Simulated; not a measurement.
## BiP (buckled honeycomb monolayer): the gap up the ladder of methods

Wanted: a ladder of band gaps for BiP (buckled honeycomb monolayer), from density functionals to G0W0.

Program: an electronic-structure code. Level of theory: density functionals, hybrids and G0W0, plane waves, PAW. Results are calculated unless marked as measured.

### 1. The starting structure

The cell holds 2 atoms: 1 P and 1 Bi. Its edges and angles: a = 3.817 Å, b = 3.817 Å, c = 26.200 Å, α = 90.0°, β = 90.0°, γ = 120.0°. Vacuum lies along c.

The structure was relaxed with PBEsol. In the band run's own cell and settings the largest force is 0.06 eV/Å. The runs that relaxed it are not among those shown. Spin-orbit coupling is left out unless a step names it. The Coulomb interaction is cut off across the vacuum.

The logs state that the PAW files were generated under PBE.

### 2. PBEsol on the 6×6×1 mesh

Levels along a band path and on the mesh show where this functional puts the band edges.

This step: DFT, PBEsol, plane waves, PAW; PAW set soft_1.

File input.yaml:

```yaml
crystal:
  lattice:
    - [3.8173747469, 0.0, 0.0]
    - [-1.9086873734, 3.3059435066, 0.0]
    - [0.0, 0.0, 26.2]
  atoms:
    - { symbol: P, position: [0.3333333333, 0.6666666667, 0.4718319318] }
    - { symbol: Bi, position: [0.6666666667, 0.3333333333, 0.5281680682] }
  periodic: [true, true, false]
kpoints:
  mp_grid: { grid: [6, 6, 1] }
  band_path:
    path:
      - [0, 0, 0]
      - [0.5, 0, 0]
      - [0.3333333333333, 0.3333333333333, 0]
      - [0, 0, 0]
    npoints: 10
hamiltonian:
  xc: pbesol
  pseudopotentials: { kind: paw, paw: { folder: soft_1 }, xc_functional: pbe }
scf:
  occupations: { method: fermi_dirac, width: 0.02 }
  n_extra_bands: 4
output:
  eigenvalues: true
  forces: true
  stress: true
  write_density: true
  write_potential: true
  elf: true
  volumetric_format: npy
```

Started as:

```bash
$ dft run input.yaml --threads 4 --pin off --max-ram 17510MiB --backend cpu --events-out ev --progress --plain --runs-dir out
```

Numbers of over 12 decimals in the logs are rounded to 6 here.

What it wrote:

```text
scf.n_extra_bands = 4 over 10 filled bands (N_el = 20.0): the run solves 14 bands
Engine: dft, aarch64-unknown-linux-gnu
Pseudopotentials: kind: paw
Pseudopotential: P, paw, valence charge 5, recommended cutoff 420 eV (normal), soft_1/P.paw
Pseudopotential: Bi, paw, valence charge 15, recommended cutoff 420 eV (normal), soft_1/Bi.paw
Functional definition: PBEsol
  exchange = pbesol_x
  correlation = pbesol_c
Crystal: 2 atoms, lattice volume = 330.645 Å³
Basis set: ecut = 420 eV, 6459 PW (Γ), exchange–correlation on 54×54×360 points (8 copies of the dense FFT grid, shifted against one another)
Bands: 14, of which v1, the nominal top of the filled ones, is band 10 counted from 1 (9 counted from 0)
Symmetry: 6 space group operations
Space group: P3m1 (ITA 156), of the structure as read, at distance tolerance 6.9e-5 Å
k-points: 7 of 36 (time reversal used)
Non-local potential: P, projectors of the file, l = 0: 2, l = 1: 2, l = 2: 1
Non-local potential: Bi, projectors of the file, l = 0: 2, l = 1: 2, l = 2: 2, l = 3: 1
PAW form: soft (Blöchl's): semilocal exchange-correlation on the pseudo side does not see the compensation charge
PAW frozen core: P, regenerated for the run's functional, and the local potential with it (the file was generated under x = pbe(κ = 0.804, μ = 0.219515), c = pbe(β = 0.066725))
PAW frozen core: Bi, regenerated for the run's functional, and the local potential with it (the file was generated under x = pbe(κ = 0.804, μ = 0.219515), c = pbe(β = 0.066725))
PAW one-centre angular grid: P, 110 points (default); XC on 64 Gauss nodes
PAW one-centre angular grid: Bi, 590 points (default); XC on 64 Gauss nodes
Initial density: superposition of atomic densities (neutral atoms: chi_scale 0, normalization atom)
Initial wavefunctions: pseudopotential atomic-orbital guess
Functional: x = pbesol(κ = 0.804, μ = 0.123457), c = pbesol(β = 0.046)
SCF iter   1: F=—  HF=-12984.241106 eV  |F-HF|=—  |Δ(HF+E_count)|=         —  Δρ=1.37e-2  dr2=2.68e0  ethr=3.10e-3  ⟨swp⟩=16.0  Hψ=1130  notcnv=0
preconditioner: auto → none  [insulator: Δε(μ)=1.917 eV  Ē_g=9.124 eV  σ=0.020 eV  W_gap=1.00  n_scr=14 (ndim 8)  ℏωp=6.5 eV  f_vac=0.760  D(μ)=0.00/eV (n_scr^D=0)  ε∞_Penn≈1.5]
SCF iter   2: F=—  HF=-12986.630184 eV  |F-HF|=—  |Δ(HF+E_count)|=    2.39e0  Δρ=2.58e-2  dr2=2.77e1  ethr=3.10e-3  ⟨swp⟩=5.4  Hψ=350  notcnv=0  defer=1  recentre
SCF iter   3: F=—  HF=-12983.939244 eV  |F-HF|=—  |Δ(HF+E_count)|=    2.69e0  Δρ=7.62e-3  dr2=5.63e-1  ethr=3.10e-3  ⟨swp⟩=5.1  Hψ=383  notcnv=0
SCF iter   4: F=—  HF=-12983.856877 eV  |F-HF|=—  |Δ(HF+E_count)|=   8.24e-2  Δρ=2.01e-3  dr2=9.91e-3  ethr=2.82e-3  ⟨swp⟩=3.1  Hψ=169  notcnv=0
SCF iter   5: F=—  HF=-12983.855794 eV  |F-HF|=—  |Δ(HF+E_count)|=   1.08e-3  Δρ=5.17e-4  dr2=9.91e-4  ethr=4.96e-5  ⟨swp⟩=4.6  Hψ=288  notcnv=0
SCF iter   6: F=—  HF=-12983.855619 eV  |F-HF|=—  |Δ(HF+E_count)|=   1.75e-4  Δρ=1.98e-4  dr2=3.16e-4  ethr=4.96e-6  ⟨swp⟩=3.3  Hψ=222  notcnv=0
SCF iter   7: F=—  HF=-12983.855539 eV  |F-HF|=—  |Δ(HF+E_count)|=   8.00e-5  Δρ=6.22e-5  dr2=2.00e-5  ethr=1.58e-6  ⟨swp⟩=2.3  Hψ=147  notcnv=0
SCF iter   8: F=—  HF=-12983.855551 eV  |F-HF|=—  |Δ(HF+E_count)|=   1.24e-5  Δρ=2.04e-5  dr2=2.76e-6  ethr=1.00e-7  ⟨swp⟩=3.7  Hψ=196  notcnv=0
SCF iter   9: F=—  HF=-12983.855551 eV  |F-HF|=—  |Δ(HF+E_count)|=   4.65e-7  Δρ=8.72e-6  dr2=4.37e-7  ethr=1.38e-8  ⟨swp⟩=3.0  Hψ=202  notcnv=0
SCF iter  10: F=-12983.855551 eV  HF=-12983.855551 eV  |F-HF|=3.97e-10  |Δ(HF+E_count)|=   8.46e-8  Δρ=1.20e-6  dr2=5.60e-9  ethr=5.00e-10  ⟨swp⟩=18.9  Hψ=1036  notcnv=0
SCF 1 converged in 10 iterations: F = -12983.855551 eV  dr2 = 5.60e-9
[...]
NSCF: frozen V_eff on 31 k-points
SCF converged after 10 iterations
Free energy (F): -12983.855551 eV
Harris-Foulkes:  -12983.855551 eV  (|F-HF|=3.97e-10)
Internal energy: -12983.855551 eV  (E = F + TS)
E sigma→0 (E₀):  -12983.855551 eV
Fermi energy:    -4.437495 eV
--- Per-component energies (eV) ---
  E_band       = -374.485869
  E_kinetic    = 320.847210
  E_local      = -17435.394954  (includes V_loc(G=0)·N_el)
  E_nonlocal   = 443.637667
  E_hartree    = 8395.094132
  E_xc         = -220.459907
  E_vxc        = -189.251431  (∫ρ·V_xc dr)
  E_paw        = -11053.509725  (= ΣΔE_a)
  E_vpaw       = -304.516305  (= ΣTr[D̂ρ^β])
  E_aug_tail   = 0.000203  (compensation charges beyond the density's cutoff)
  E_ewald      = 6565.793933
  E_core_change = 0.135890  (= ΣΔE_core)
  E_smearing   = -0.000000  (= −TS)
  E_closure    = 0.000000  (closes the sum)
  Σ components = -12983.855551   (vs F -12983.855551, Δ=0.00e0)
--- Forces (eV/Å), atoms counted from 1 ---
  atom   1  P     -0.00000000     0.00000000    -0.00460116
  atom   2  Bi     0.00000000    -0.00000000     0.00458215
  max |Σ_I F_I| component: 1.90e-5 eV/Å
--- 2D stress c σ (N/m, compression-positive) ---
        0.026894      -0.000000       0.000000
       -0.000000       0.026894       0.000000
        0.000000       0.000000       0.000000
  P = ½ c Tr σ = 0.0269 N/m
--- Band table (eV; the first three rows and the last of 7) ---
  k-point 0: bands = [... 6 lower, -12.2112, -5.6716, -5.1461, -5.1461, -3.6379, -1.5156, -1.5156, -0.9890]
  k-point 1: bands = [... 6 lower, -12.2253, -7.0697, -5.6881, -5.5537, -3.1406, -1.6061 (-1.6061°), -1.0692, -0.5139]
  k-point 2: bands = [... 6 lower, -12.8427, -8.4218, -6.4661, -5.9054, -3.7068, -1.6401, -0.8085, 0.3261]
  k-point 6: bands = [... 6 lower, -14.2202, -9.0407, -7.0375, -6.9423, -3.3567, -1.4356, -0.6862, 2.1034]
  ° read free of the cell's end (the report's vacuum.weakly_bound_levels)
```

Elapsed: 3.1 s, on 4 threads of Arm Neoverse V1, shared host; peak memory 0.52 GiB.

Numbers from this step:

```yaml
filled_bands: 10
gap: 1.429 eV
valence_top_at: Γ
conduction_bottom_at: k = (0.300, 0.000, 0.000)
least_direct_gap: 1.508 eV
cell_height: 26.2 Å
thickness_between_outer_atoms: 1.476 Å
ionisation_potential_top_face: 4.450 eV
electron_affinity_top_face: 3.021 eV
```

Over mesh and path the gap is 1.429 eV, from k = Γ to k = (0.300, 0.000, 0.000). The least direct gap found is 1.508 eV, at k = Γ. On the 6×6×1 mesh alone the same run gives 1.439 eV, so that mesh misses an edge of PBEsol: 1.439 − 1.429 = +0.010 eV.

### 3. PBEsol+SOC on the 9×9×1 mesh

This run has two-component orbitals with spin-orbit coupling.

This step: DFT, PBEsol with spin-orbit coupling, plane waves, PAW; PAW set soft_1.

input.yaml, the sections that differ from step 2:

```yaml
kpoints:
  mp_grid: { grid: [9, 9, 1] }
  band_path:
    path:
      - [0, 0, 0]
      - [0.5, 0, 0]
      - [0.3333333333333, 0.3333333333333, 0]
      - [0, 0, 0]
    npoints: 10
hamiltonian:
  xc: pbesol
  pseudopotentials: { kind: paw_fr, paw: { folder: soft_1 }, xc_functional: pbe }
scf:
  occupations: { method: fixed }
  n_extra_bands: 8
magnetization:
  noncollinear: true
  spin_orbit: true
# crystal, output: as in step 2
```

What it wrote:

```text
[...]
non-collinear run that drives no moment, with spin-orbit: no starting moment large enough to seed its density (crystal.atoms[].spin), no starting occupations that ask for one, no magnetisation constraint and no magnetic field, so the semilocal B_xc is pinned to zero
Crystal: 2 atoms, lattice volume = 330.645 Å³
Basis set: ecut = 420 eV, 6459 PW (Γ), exchange–correlation on 54×54×360 points (8 copies of the dense FFT grid, shifted against one another)
Bands: 28, of which v1, the nominal top of the filled ones, is band 20 counted from 1 (19 counted from 0)
Symmetry: 6 space group operations + 6 with time reversal
[...]
k-points: 12 of 81 (time reversal used)
Projection manifold: j_resolved (fully-relativistic pseudo-atomic orbitals)
[...]
--- Forces (eV/Å), atoms counted from 1 ---
  atom   1  P     -0.00000000     0.00000000    -0.06176974
  atom   2  Bi     0.00000000    -0.00000000     0.06178048
  max |Σ_I F_I| component: 1.07e-5 eV/Å
--- 2D stress c σ (N/m, compression-positive) ---
        0.117960      -0.000000       0.000000
       -0.000000       0.117960       0.000000
        0.000000       0.000000       0.000000
  P = ½ c Tr σ = 0.1180 N/m
--- Band table (eV; the first three rows and the last of 12) ---
  k-point 0: bands = [... 16 lower, -5.2359, -5.2359, -4.9444, -4.9444, -3.6726, -3.6726, -2.1111 (-2.1111°), -2.1111 (-2.1111°), ... 4 higher]
  k-point 1: bands = [... 16 lower, -5.8126, -5.6146, -5.2795, -5.2614, -3.0884, -3.0706, -2.3158 (-2.3158°), -1.8251 (-1.8251°), ... 4 higher]
  k-point 2: bands = [... 16 lower, -6.3257, -5.9946, -5.4957, -5.3805, -3.6056, -3.3415, -1.9174 (-1.9174°), -1.2177 (-1.2177°), ... 4 higher]
  k-point 11: bands = [... 16 lower, -7.6208, -6.8785, -6.8290, -6.6902, -3.5744, -3.1195, -1.8071, -1.1767, ... 4 higher]
  ° read free of the cell's end (the report's vacuum.weakly_bound_levels)
[key lines of the parts left out:]
SCF converged after 9 iterations
Magnetization: |M| = 0.0000 μB,  M = (+0.0000, +0.0000, +0.0000) μB
Free energy (F): -13024.735462 eV
Fermi energy:    -4.944385 eV
```

The job ended after 21 s (4 threads; peak memory 1.1 GiB).

Numbers from this step:

| Quantity | Value |
| --- | --- |
| filled bands | 20 |
| gap | 1.065 eV |
| valence top at | Γ |
| conduction bottom at | k = (0.300, 0.000, 0.000) |
| least direct gap | 1.272 eV |
| cell height | 26.2 Å |
| thickness between outer atoms | 1.476 Å |
| ionisation potential (top face) | 4.270 eV |
| electron affinity (top face) | 3.205 eV |

Over mesh and path the gap is 1.065 eV, from k = Γ to k = (0.300, 0.000, 0.000). The least direct gap found is 1.272 eV, at k = Γ. On the 9×9×1 mesh alone the same run gives 1.070 eV, so that mesh misses an edge of PBEsol+SOC: 1.070 − 1.065 = +0.005 eV. PBEsol+SOC against PBEsol: 1.065 − 1.429 = −0.364 eV. The runs also differ in mesh (6×6×1 and 9×9×1), so how much of this comes from spin-orbit coupling alone is not known.

### 4. r2SCAN on the 9×9×1 mesh

r2SCAN is a meta-GGA: it depends on the kinetic-energy density as well as on the density and its gradient.

This step: DFT, r2SCAN, plane waves, PAW; PAW set soft_1.

input.yaml, the sections that differ from step 3:

```yaml
kpoints:
  mp_grid: { grid: [9, 9, 1] }
  band_path:
    path:
      - [0.0, 0.0, 0.0]
      - [0.5, 0.0, 0.0]
      - [0.3333333333, 0.3333333333, 0.0]
      - [0.3, 0.0, 0.0]
    npoints: 1
hamiltonian:
  xc: r2scan
  pseudopotentials: { kind: paw, paw: { folder: soft_1 } }
scf:
  occupations: { method: fixed }
  n_extra_bands: 4
# crystal, output: as in step 3
# magnetization: removed
```

What it wrote:

```text
[...]
Crystal: 2 atoms, lattice volume = 330.645 Å³
Basis set: ecut = 500 eV, 8285 PW (Γ), exchange–correlation on 120×120×768 points (64 copies of the dense FFT grid, shifted against one another)
Bands: 14, of which v1, the nominal top of the filled ones, is band 10 counted from 1 (9 counted from 0)
Symmetry: 6 space group operations
[...]
k-point 1: bands = [... 6 lower, -12.5973, -6.4784, -5.7790, -5.6168, -2.8206, -1.6252 (-1.6252°), -1.1761, -0.5880]
  k-point 2: bands = [... 6 lower, -12.7102, -7.9488, -6.1896, -5.7286, -3.3278, -1.1730 (-1.1731°), -0.7980, -0.0578]
  k-point 11: bands = [... 6 lower, -14.8185, -9.2942, -7.2484, -7.1824, -3.2432, -1.2326, -0.5044, 2.4831]
  ° read free of the cell's end (the report's vacuum.weakly_bound_levels)
[key lines of the parts left out:]
SCF converged after 8 iterations
Free energy (F): -13171.984205 eV
Fermi energy:    -5.334050 eV
P = ½ c Tr σ = 0.5222 N/m
```

The job ended after 8.1 s (4 threads; peak memory 1.1 GiB).

This step gave:

| Quantity | Value |
| --- | --- |
| gap | 1.752 eV |
| valence top at | k = Γ |
| conduction bottom at | k = (0.300, 0.000, 0.000) |
| least direct gap | 1.924 eV |
| ionisation potential (top face) | 4.566 eV |
| electron affinity (top face) | 2.814 eV |

Over mesh and listed points the gap is 1.752 eV, from k = Γ to k = (0.300, 0.000, 0.000). The least direct gap found is 1.924 eV, at k = Γ. On the 9×9×1 mesh alone the same run gives 1.756 eV, so that mesh misses an edge of r2SCAN: 1.756 − 1.752 = +0.004 eV. r2SCAN against PBEsol: 1.752 − 1.429 = +0.323 eV. The runs also differ in mesh (6×6×1 and 9×9×1) and plane-wave cutoff (420 eV and 500 eV), so how much of this comes from the functional alone is not known. The program's warnings for this run: xc potential rough in thin density.

### 5. HSE06 on the 6×6×1 mesh

HSE06 mixes in a quarter of exact exchange at short range.

This step: DFT, HSE06, plane waves, PAW; PAW set soft_1.

input.yaml, as its differences from that of step 4:

```diff
@@ -10,3 +10,3 @@
 kpoints:
-  mp_grid: { grid: [9, 9, 1] }
+  mp_grid: { grid: [6, 6, 1] }
   band_path:
@@ -19,3 +19,3 @@
 hamiltonian:
-  xc: r2scan
+  xc: hse06
   pseudopotentials: { kind: paw, paw: { folder: soft_1 } }
@@ -24,9 +24,4 @@
   n_extra_bands: 4
+  convergence: { dr2_threshold: 1.0e-10 }
 output:
   eigenvalues: true
-  forces: true
-  stress: true
-  write_density: true
-  write_potential: true
-  elf: true
-  volumetric_format: npy
```

What it wrote:

```text
[...]
davidson cushion auto → on  (no smearing: the cushion is to keep the highest requested band from converging to the state above it; pin scf.eigensolver.cushion to override)
Crystal: 2 atoms, lattice volume = 330.645 Å³
Basis set: ecut = 420 eV, 6459 PW (Γ)
Bands: 14, of which v1, the nominal top of the filled ones, is band 10 counted from 1 (9 counted from 0)
Symmetry: 6 space group operations
[...]
k-points: 7 of 36 (time reversal used)
[...]
--- Band table (eV; the first three rows and the last of 7) ---
  k-point 0: bands = [... 6 lower, -13.2441, -6.0653, -5.4949, -5.4949, -3.2956, -1.0985, -1.0985, -1.0069]
  k-point 1: bands = [... 6 lower, -13.2492, -7.5399, -6.0821, -5.9492, -2.8313, -1.2780, -0.6083, -0.4385]
  k-point 2: bands = [... 6 lower, -13.9262, -9.0694, -6.9398, -6.3216, -3.4576, -1.2520, -0.3209, 0.3773]
  k-point 6: bands = [... 6 lower, -15.6338, -9.7194, -7.6080, -7.4386, -3.0881, -1.0277, -0.2064, 2.3573]
  the weakly bound empty levels are not read free of the cell's end (exact_exchange)
[key lines of the parts left out:]
Free energy (F): -13158.432256 eV
Fermi energy:    -5.494857 eV
```

Wall time 56 s (4 threads); peak memory 1.7 GiB; 3.5 min of CPU time.

Numbers from this step:

- gap: 2.037 eV
- valence top at: Γ
- conduction bottom at: k = (0.300, 0.000, 0.000)
- least direct gap: 2.199 eV
- ionisation potential (top face): 4.734 eV
- electron affinity (top face): 2.697 eV
- exact-exchange fraction: 0.25

Over mesh and listed points the gap is 2.037 eV, from k = Γ to k = (0.300, 0.000, 0.000). The least direct gap found is 2.199 eV, at k = Γ. HSE06 against PBEsol: 2.037 − 1.429 = +0.608 eV, with the same mesh, files and cutoff, and both edges at the same k points.

### 6. PBE0 on the 6×6×1 mesh

PBE0 mixes in a quarter of exact exchange at all distances.

This step: DFT, PBE0, plane waves, PAW; PAW set soft_1.

input.yaml, as its differences from that of step 5:

```diff
@@ -19,3 +19,3 @@
 hamiltonian:
-  xc: hse06
+  xc: pbe0
   pseudopotentials: { kind: paw, paw: { folder: soft_1 } }
@@ -24,4 +24,7 @@
   n_extra_bands: 4
-  convergence: { dr2_threshold: 1.0e-10 }
 output:
   eigenvalues: true
+  write_density: true
+  write_potential: true
+  elf: true
+  volumetric_format: npy
```

What it wrote:

```text
[...]
Crystal: 2 atoms, lattice volume = 330.645 Å³
Basis set: ecut = 420 eV, 6459 PW (Γ)
Bands: 14, of which v1, the nominal top of the filled ones, is band 10 counted from 1 (9 counted from 0)
Symmetry: 6 space group operations
[...]
k-points: 7 of 36 (time reversal used)
[...]
SCF iter   4: F=—  HF=-13154.424890 eV  |F-HF|=—  |Δ(HF+E_count)|=   6.20e-2  Δρ=2.69e-3  dr2=1.81e-2  ethr=6.42e-5  ⟨swp⟩=4.9  Hψ=619  notcnv=0  defer=3
[...]
--- Band table (eV; the first three rows and the last of 7) ---
  k-point 0: bands = [... 6 lower, -13.6614, -6.4423, -5.8164, -5.8164, -2.9864, -0.8203, -0.7361, -0.7361]
  k-point 1: bands = [... 6 lower, -13.6636, -7.9042, -6.4127, -6.3113, -2.5083, -0.9547, -0.2411, -0.2351]
  k-point 2: bands = [... 6 lower, -14.3387, -9.4713, -7.2885, -6.6782, -3.1388, -0.8965, 0.0598, 0.6060]
  k-point 6: bands = [... 6 lower, -16.0567, -10.1290, -7.9845, -7.8074, -2.7539, -0.6604, 0.1725, 2.6915]
  the weakly bound empty levels are not read free of the cell's end (exact_exchange)
[key lines of the parts left out:]
Free energy (F): -13155.502719 eV
Fermi energy:    -5.816432 eV
```

The job ended after 56 s (4 threads; peak memory 1.8 GiB; 3.5 min of CPU time).

This step gave:

```
gap                             : 2.670 eV
valence top at                  : Γ
conduction bottom at            : k = (0.300, 0.000, 0.000)
least direct gap                : 2.830 eV
ionisation potential (top face) : 5.047 eV
electron affinity (top face)    : 2.377 eV
exact-exchange fraction         : 0.25
```

Over mesh and listed points the gap is 2.670 eV, from k = Γ to k = (0.300, 0.000, 0.000). The least direct gap found is 2.830 eV, at k = Γ. On the 6×6×1 mesh alone the same run gives 2.678 eV, so that mesh misses an edge of PBE0: 2.678 − 2.670 = +0.008 eV. PBE0 against HSE06: 2.670 − 2.037 = +0.633 eV, with the same mesh, files and cutoff, and both edges at the same k points. The program's warnings for this run: xc potential rough in thin density.

(Part 1 of 2 ends here.)

[Paths, hosts, dates, memory and timing lines, banners, echoed tables and standing remarks are left out of the program output.]

[Logs are printed without paths, hosts, clocks, repeated set-up lines and the standing remarks that a program may print on its own settings, such as how far it seeks lower states.]

[Runs of the session that timed out or met a known fault of the program may be left out.]

[Cells called generated may have been cut or substituted from an entry of the Crystallography Open Database or the Materials Project.]

[Hosts, paths, dates, database ids (printed as entryN), source tags and the programs' standing remarks are cut or masked in the printed files.]
